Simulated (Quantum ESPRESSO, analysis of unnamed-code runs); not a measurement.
# SiC (F-43m):H_C (0), modes by finite differences (Quantum ESPRESSO)

Aim: the highest vibrational modes at H_C in SiC (F-43m), charge 0, from forces under small displacements. Model: a cell of 54 host atoms with 1 C taken out and 1 H put in.

Method: Quantum ESPRESSO plane-wave DFT, PBE, JTH 2.0 PBE potentials; relaxation and finite-displacement force constants of a defect supercell, in Quantum ESPRESSO 7.5.

## 1. The structure

The cell holds 54 atoms: 27 Si, 26 C and 1 H. Cell: a = 9.292 Å, b = 9.292 Å, c = 9.292 Å, α = 60.0°, β = 60.0°, γ = 60.0°. It derives from SiC. Nearest the centre at fractional (0.417, 0.417, 0.417): H28 at 0.01 Å, Si33 at 1.87 Å, Si29 at 1.89 Å, Si27 at 1.89 Å, Si45 at 1.89 Å, C34 at 3.07 Å, C16 at 3.07 Å, C26 at 3.09 Å.

The host's cell was relaxed beforehand at this level; the supercell's shortest repeat is 9.3 Å, and it is sampled at the zone centre.

## 2. Relaxation

Harmonic modes want a structure without forces; the start is slightly displaced and has no symmetry.

The input, pw.in:

```
&CONTROL
  calculation = 'relax'
  prefix = 'pwscf'
  outdir = './tmp'
  pseudo_dir = './pseudo'
  tprnfor = .true.
  disk_io = 'low'
  nstep = 90
  forc_conv_thr = 0.00047
  etot_conv_thr = 0.0001
/
&SYSTEM
  ibrav = 0
  nat = 54
  ntyp = 3
  ecutwfc = 40
  ecutrho = 240
  nbnd = 115
  occupations = 'smearing'
  smearing = 'fd'
  degauss = 0.00073499
  nspin = 2
  starting_magnetization(1) = 0.125
  starting_magnetization(2) = 0.125
  starting_magnetization(3) = 0.5
  tot_magnetization = 1
  nosym = .true.
/
&ELECTRONS
  conv_thr = 5d-08
  electron_maxstep = 100
  mixing_beta = 0.3
/
&IONS
  ion_dynamics = 'bfgs'
/
ATOMIC_SPECIES
Si    28.0850 Si.GGA_PBE-JTH.UPF
C     12.0110 C.GGA_PBE-JTH.UPF
H      1.0080 H.GGA_PBE-JTH.UPF
CELL_PARAMETERS angstrom
   0.0000000000    6.5703607129    6.5703607129
   6.5703607129    0.0000000000    6.5703607129
   6.5703607129    6.5703607129    0.0000000000
ATOMIC_POSITIONS crystal
Si     0.0000266852   -0.0006525364    0.0006553448
C      0.0826989783    0.0817037794    0.0829296842
Si     0.0008993400   -0.0020230375    0.3354936775
C      0.0850081317    0.0824733007    0.4161101677
Si    -0.0012158398    0.0011490585    0.6657582668
C      0.0804828808    0.0851390584    0.7497816380
Si    -0.0014040896    0.3305327793   -0.0015398988
C      0.0824645557    0.4181547353    0.0813085564
Si    -0.0032651652    0.3308527872    0.3361717390
C      0.0840222235    0.4162364586    0.4158670498
Si     0.0000843143    0.3310150798    0.6654916513
C      0.0845458252    0.4136105895    0.7512095181
Si     0.0003804713    0.6649538475    0.0016385728
C      0.0836597399    0.7498192059    0.0832591141
Si     0.0030363852    0.6667324477    0.3304707747
C      0.0862166013    0.7473892149    0.4157453519
Si     0.0038857988    0.6645210913    0.6673477782
C      0.0854456542    0.7492042497    0.7480577981
Si     0.3342524325   -0.0010709569    0.0006399711
C      0.4167758077    0.0816816691    0.0865083102
Si     0.3327178674    0.0009060171    0.3328910775
C      0.4171366146    0.0824154740    0.4148741850
Si     0.3321038693   -0.0017921230    0.6705106493
C      0.4160378496    0.0794134965    0.7521056844
Si     0.3351858548    0.3343505515   -0.0020746256
C      0.4150854827    0.4174063994    0.0841674957
Si     0.3348694360    0.3308200584    0.3352754173
H      0.4172779333    0.4157796835    0.4168603537
Si     0.3322736833    0.3343666801    0.6651829240
C      0.4192496270    0.4155746941    0.7500792857
Si     0.3337358855    0.6654881992    0.0011233481
C      0.4161254366    0.7518730801    0.0838622363
Si     0.3332755388    0.6628703255    0.3341825914
C      0.4176151585    0.7469969917    0.4150230603
Si     0.3347590321    0.6633421608    0.6703657017
C      0.4181761281    0.7496160779    0.7489594716
Si     0.6674348193    0.0008355560   -0.0012382874
C      0.7481362156    0.0850163484    0.0828372568
Si     0.6657193073    0.0015405668    0.3318733257
C      0.7523089704    0.0814643980    0.4165769048
Si     0.6657546795    0.0006412034    0.6662293482
C      0.7514030949    0.0827585943    0.7460139248
Si     0.6680696480    0.3279440493    0.0005298088
C      0.7490602748    0.4193848127    0.0823428060
Si     0.6661887963    0.3366629849    0.3303026407
C      0.7479665177    0.4180748037    0.4185499177
Si     0.6669900523    0.3355179989    0.6641170281
C      0.7496557325    0.4151998546    0.7502274008
Si     0.6673577443    0.6688454527   -0.0036080982
C      0.7512936890    0.7487367308    0.0842448238
Si     0.6664469153    0.6656074219    0.3328072689
C      0.7492201939    0.7500950909    0.4165897462
Si     0.6692073791    0.6679021340    0.6622839414
C      0.7499480231    0.7508220860    0.7476455022
K_POINTS gamma
```

Started as:

```console
$ OMP_NUM_THREADS=1 mpirun -n 4 pw.x -in pw.in > pw.out
```

Output:

```text
[shortened: banners, details of potentials and solvers, and blank lines are left out]
     file Si.GGA_PBE-JTH.UPF: wavefunction(s)  0S 0P renormalized
     file C.GGA_PBE-JTH.UPF: wavefunction(s)  0S 2P 0P renormalized
     file H.GGA_PBE-JTH.UPF: wavefunction(s)  1S 0S 0P renormalized
     gamma-point specific algorithms are used
     bravais-lattice index     =            0
     lattice parameter (alat)  =      17.5591  a.u.
     unit-cell volume          =    3828.1966 (a.u.)^3
     number of atoms/cell      =           54
     number of atomic types    =            3
     number of electrons       =       213.00 (up: 107.00, down: 106.00)
     number of Kohn-Sham states=          115
     kinetic-energy cutoff     =      40.0000  Ry
     charge density cutoff     =     240.0000  Ry
     scf convergence threshold =      5.0E-08
     mixing beta               =       0.3000
     number of iterations used =            8  plain     mixing
     energy convergence thresh.=      1.0E-04
     force convergence thresh. =      4.7E-04
     Exchange-correlation= SLA PW PBX PBC
                           (   1   4   3   4   0   0   0)
     nstep                     =           90
     crystal axes: (cart. coord. in units of alat)
               a(1) = (   0.000000   0.707107   0.707107 )
               a(2) = (   0.707107   0.000000   0.707107 )
               a(3) = (   0.707107   0.707107   0.000000 )
     PseudoPot. # 1 for Si read from file:
     Si.GGA_PBE-JTH.UPF
     Pseudo is Projector augmented-wave + core cor, Zval =  4.0
     Shape of augmentation charge: BESSEL
     PseudoPot. # 2 for C  read from file:
     C.GGA_PBE-JTH.UPF
     Pseudo is Projector augmented-wave + core cor, Zval =  4.0
     Shape of augmentation charge: SINC**2
     PseudoPot. # 3 for H  read from file:
     H.GGA_PBE-JTH.UPF
     Pseudo is Projector augmented-wave + core cor, Zval =  1.0
     Shape of augmentation charge: SINC**2
     atomic species   valence    mass     pseudopotential
     Si                4.00    28.08500     Si( 1.00)
     C                 4.00    12.01100     C ( 1.00)
     H                 1.00     1.00800     H ( 1.00)
     Starting magnetic structure
     atomic species   magnetization
     Si              0.125
     C               0.125
     H               0.500
     No symmetry found
     site n.     atom                  positions (alat units)
         1        Si     tau(   1) = (   0.0000020   0.0004823  -0.0004425  )
         2        C      tau(   2) = (   0.1164134   0.1171172   0.1162503  )
         3        Si     tau(   3) = (   0.2357994   0.2378658  -0.0007946  )
         4        C      tau(   4) = (   0.3525518   0.3543441   0.1184273  )
[...]
number of k points=     1  Fermi-Dirac smearing, width (Ry)=  0.0007
                       cart. coord. in units 2pi/alat
        k(    1) = (   0.0000000   0.0000000   0.0000000), wk =   1.0000000
     Dense  grid:   120225 G-vectors     FFT dimensions: (  90,  90,  90)
     Smooth grid:    65435 G-vectors     FFT dimensions: (  72,  72,  72)
     Check: negative core charge=   -0.000019
     Generating pointlists ...
     new r_m :   0.0818 (alat units)  1.4367 (a.u.) for type    1
     new r_m :   0.0818 (alat units)  1.4367 (a.u.) for type    2
     new r_m :   0.0832 (alat units)  1.4614 (a.u.) for type    3
     starting charge     212.9838, renormalised to     213.0000
     Checking if some PAW data can be deallocated...
     Self-consistent Calculation
     iteration #  1     ecut=    40.00 Ry     beta= 0.30
     total energy              =   -1740.60957682 Ry
     estimated scf accuracy    <      12.55355487 Ry
     total magnetization       =     1.00 Bohr mag/cell
     absolute magnetization    =     1.82 Bohr mag/cell
     iteration #  2     ecut=    40.00 Ry     beta= 0.30
     total energy              =   -1741.35932772 Ry
     estimated scf accuracy    <       1.80349689 Ry
     total magnetization       =     1.00 Bohr mag/cell
[...]
[... 704 further cycles ...]
[...]
iteration #  7     ecut=    40.00 Ry     beta= 0.30
     total energy              =   -1741.89659797 Ry
     estimated scf accuracy    <          6.0E-10 Ry
     total magnetization       =     1.00 Bohr mag/cell
     absolute magnetization    =     1.16 Bohr mag/cell
     iteration #  8     ecut=    40.00 Ry     beta= 0.30
     Magnetic moment per site  (integrated on atomic sphere of radius R)
     atom   1 (R=0.063)  charge=  0.2744  magn=  0.0006
     atom   2 (R=0.081)  charge=  2.7917  magn= -0.0004
     atom   3 (R=0.063)  charge=  0.2716  magn=  0.0025
     atom   4 (R=0.081)  charge=  2.7912  magn= -0.0004
[...]
End of self-consistent calculation
 ------ SPIN UP ------------
          k = 0.0000 0.0000 0.0000 (  8181 PWs)   bands (ev):
    -6.0362  -4.1870  -4.0905  -4.0497  -4.0466  -4.0170  -3.9836  -3.9435
    -3.7142  -3.3686  -3.3626  -3.3361  -3.2950  -3.2838  -2.7807  -1.5951
    -1.5479  -1.5302  -1.5016  -1.4878  -1.4729  -1.4468  -1.4303  -1.4189
    -1.4096  -1.3677   1.0992   1.9730   2.1075   2.1516   2.1788   2.1843
[...]
------ SPIN DOWN ----------
          k = 0.0000 0.0000 0.0000 (  8181 PWs)   bands (ev):
    -6.0085  -4.1216  -4.0669  -4.0396  -4.0184  -3.9956  -3.9760  -3.9295
    -3.7010  -3.3493  -3.3438  -3.3047  -3.2837  -3.2672  -2.7629  -1.5786
    -1.5297  -1.5229  -1.4941  -1.4734  -1.4615  -1.4381  -1.4238  -1.4086
    -1.4035  -1.3540   1.1449   2.0610   2.1607   2.1717   2.1973   2.1994
[...]
the spin up/dw Fermi energies are    11.4810   10.5852 ev
!    total energy              =   -1741.89659797 Ry
     total all-electron energy =     -1741.896598 Ry
     estimated scf accuracy    <          1.2E-10 Ry
     smearing contrib. (-TS)   =      -0.00000000 Ry
     internal energy E=F+TS    =   -1741.89659797 Ry
     The total energy is F=E-TS. E is the sum of the following terms:
     one-electron contribution =     147.53549946 Ry
     hartree contribution      =      68.34291365 Ry
     xc contribution           =    -247.22860620 Ry
     ewald contribution        =    -545.25777018 Ry
     one-center paw contrib.   =   -1165.28863470 Ry
     total magnetization       =     1.00 Bohr mag/cell
     absolute magnetization    =     1.16 Bohr mag/cell
     convergence has been achieved in   8 iterations
     Forces acting on atoms (cartesian axes, Ry/au):
     atom    1 type  1   force =    -0.00015705    0.00003548   -0.00016824
     atom    2 type  2   force =    -0.00024556    0.00008445   -0.00024772
     atom    3 type  1   force =     0.00039783   -0.00011530    0.00012670
     atom    4 type  2   force =     0.00024401    0.00015142    0.00000335
[...]
Total force =     0.002567     Total SCF correction =     0.000013
     Energy error            =      1.9E-05 Ry
     Gradient error          =      5.0E-04 Ry/Bohr
     number of scf cycles    =  63
     number of bfgs steps    =  62
     energy             old  =   -1741.8965784872 Ry
     energy             new  =   -1741.8965979673 Ry
     CASE: energy            _new < energy            _old
     new trust radius        =       0.0029553379 bohr
     new conv_thr            =       0.0000000005 Ry
ATOMIC_POSITIONS (crystal)
Si              -0.0024871280       -0.0035821367        0.0022291630
C                0.0814279857        0.0799992332        0.0839883865
Si              -0.0000635212        0.0013325344        0.3322690671
C                0.0815496753        0.0799823558        0.4203144456
[...]
Check: negative core charge=   -0.000019
     Generating pointlists ...
     Self-consistent Calculation
     iteration #  1     ecut=    40.00 Ry     beta= 0.30
     total energy              =   -1741.89660645 Ry
     estimated scf accuracy    <       0.00000783 Ry
     total magnetization       =     1.00 Bohr mag/cell
     absolute magnetization    =     1.16 Bohr mag/cell
     iteration #  2     ecut=    40.00 Ry     beta= 0.30
     total energy              =   -1741.89660674 Ry
     estimated scf accuracy    <       0.00000170 Ry
     total magnetization       =     1.00 Bohr mag/cell
[...]
iteration #  6     ecut=    40.00 Ry     beta= 0.30
     total energy              =   -1741.89660693 Ry
     estimated scf accuracy    <          1.8E-09 Ry
     total magnetization       =     1.00 Bohr mag/cell
     absolute magnetization    =     1.16 Bohr mag/cell
     iteration #  7     ecut=    40.00 Ry     beta= 0.30
     Magnetic moment per site  (integrated on atomic sphere of radius R)
     atom   1 (R=0.063)  charge=  0.2744  magn=  0.0006
     atom   2 (R=0.081)  charge=  2.7914  magn= -0.0004
     atom   3 (R=0.063)  charge=  0.2716  magn=  0.0025
     atom   4 (R=0.081)  charge=  2.7912  magn= -0.0004
[...]
End of self-consistent calculation
 ------ SPIN UP ------------
          k = 0.0000 0.0000 0.0000 (  8181 PWs)   bands (ev):
    -6.0359  -4.1868  -4.0905  -4.0499  -4.0460  -4.0158  -3.9836  -3.9432
    -3.7141  -3.3683  -3.3628  -3.3356  -3.2951  -3.2836  -2.7806  -1.5955
    -1.5473  -1.5301  -1.5012  -1.4871  -1.4723  -1.4466  -1.4300  -1.4184
    -1.4099  -1.3675   1.0974   1.9736   2.1075   2.1516   2.1792   2.1844
[...]
------ SPIN DOWN ----------
          k = 0.0000 0.0000 0.0000 (  8181 PWs)   bands (ev):
    -6.0083  -4.1217  -4.0669  -4.0397  -4.0176  -3.9945  -3.9760  -3.9291
    -3.7009  -3.3490  -3.3439  -3.3043  -3.2838  -3.2670  -2.7627  -1.5791
    -1.5292  -1.5229  -1.4936  -1.4727  -1.4609  -1.4379  -1.4236  -1.4080
    -1.4038  -1.3538   1.1432   2.0608   2.1613   2.1716   2.1975   2.1998
[...]
the spin up/dw Fermi energies are    11.4803   10.5845 ev
!    total energy              =   -1741.89660693 Ry
     total all-electron energy =     -1741.896607 Ry
     estimated scf accuracy    <          1.2E-10 Ry
     smearing contrib. (-TS)   =      -0.00000000 Ry
     internal energy E=F+TS    =   -1741.89660693 Ry
     The total energy is F=E-TS. E is the sum of the following terms:
     one-electron contribution =     147.55294152 Ry
     hartree contribution      =      68.33469061 Ry
     xc contribution           =    -247.22786484 Ry
     ewald contribution        =    -545.26785930 Ry
     one-center paw contrib.   =   -1165.28851492 Ry
     total magnetization       =     1.00 Bohr mag/cell
     absolute magnetization    =     1.16 Bohr mag/cell
     convergence has been achieved in   7 iterations
     Forces acting on atoms (cartesian axes, Ry/au):
     atom    1 type  1   force =    -0.00010280    0.00001736   -0.00003412
     atom    2 type  2   force =    -0.00008419    0.00015689   -0.00001622
     atom    3 type  1   force =     0.00026023   -0.00011055    0.00024397
     atom    4 type  2   force =     0.00004618    0.00007796    0.00000120
[...]
Total force =     0.001721     Total SCF correction =     0.000011
     Energy error            =      9.0E-06 Ry
     Gradient error          =      3.9E-04 Ry/Bohr
     bfgs converged in  64 scf cycles and  63 bfgs steps
     (criteria: energy <  1.0E-04 Ry, force <  4.7E-04 Ry/Bohr)
     End of BFGS Geometry Optimization
     Final energy             =   -1741.8966069285 Ry
Begin final coordinates
ATOMIC_POSITIONS (crystal)
Si              -0.0024871280       -0.0035821367        0.0022291630
C                0.0814279857        0.0799992332        0.0839883865
Si              -0.0000635212        0.0013325344        0.3322690671
C                0.0815496753        0.0799823558        0.4203144456
[...]
End final coordinates
   JOB DONE.
```

Run time: 38 min. Hardware: 4 MPI ranks of Arm Neoverse V1, shared host; peak memory 0.6 GiB.

(Part 1 of 2 ends here.)

[Logs are printed without paths, hosts, clocks, repeated set-up lines and the standing remarks that a program may print on its own settings, such as how far it seeks lower states.]

[Hosts, paths, dates, database ids (printed as entryN), source tags and the programs' standing remarks are cut or masked in the printed files.]
